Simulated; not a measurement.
# Calculated records

```xyz
4
Lattice="3.916 -1.978 0.000 3.916 1.978 0.000 0.000 0.000 7.569" Properties=species:S:1:pos:R:3 pbc="T T T" subject="Lattice dynamics of IF (built on the sites of a database entry of BrCl)" method="DFT PBEsol, scalar-relativistic, plane waves, norm-conserving pseudopotentials" program="unnamed code" settings_of_one_run="cutoff 1142.88 eV, 8×8×4 k-mesh, 2×2×1 q-mesh, fixed occupations" cost="5 runs, 8.9 min in all on 8 threads of Arm Neoverse V2, shared host (the runs of this entry)" notes="The structure was built from a prototype and need not be the compound’s stable phase. The program’s warnings: image ties in doubt, phonon interpolation lacks quadrupole term and vibrations at or below zero. The q mesh is too sparse to interpolate, so only the solved wavevectors are given. Molecules or layers are held here by dispersion, which a functional without a dispersion term lacks, so the volume and the soft modes are poorly fixed (LDA binds such crystals far too tightly, GGAs too loosely). The relaxed cell left the space group of the starting entry, even within 0.1 Å, so it may not be the phase that the entry, or a measurement on it, describes. The program warns that the interpolation holds no quadrupole term, so branches close to Γ can be off in this crystal. Spin-orbit coupling is left out, which can matter for the heavy elements here. The starting cell was built on a prototype and not taken from a measurement, so the phase need not exist. These are harmonic frequencies at zero temperature: anharmonic shifts, linewidths and thermal expansion are left out." space_group_after_relaxation_within_0p01_a="Cmcm" volume_per_atom="29.3 Å³" gap_on_the_k_mesh="0.467 eV" highest_optical_mode_at_the_zone_centre_no_lo_to_term="448 cm⁻¹" top_of_the_zone_centre_spectrum_with_the_field="448 cm⁻¹" lowest_optical_zone_centre_mode="-28.2 cm⁻¹" mean_high_frequency_dielectric_constant="4.42" largest_born_charge_third_of_the_trace="1.57 e" lowest_mode_on_the_q_mesh_acoustic_modes_at_gamma_apart="-35.0 cm⁻¹" imaginary_modes_on_the_2x2x1_q_mesh="yes"
I     3.916   -1.978    2.839
I     3.916    1.978    6.623
F     3.916    0.957    4.731
F     3.916   -0.957    0.946
```

[Logs are printed without paths, hosts, clocks, repeated set-up lines and the standing remarks that a program may print on its own settings, such as how far it seeks lower states.]

[Hosts, paths, dates, database ids (printed as entryN), source tags and the programs' standing remarks are cut or masked in the printed files.]
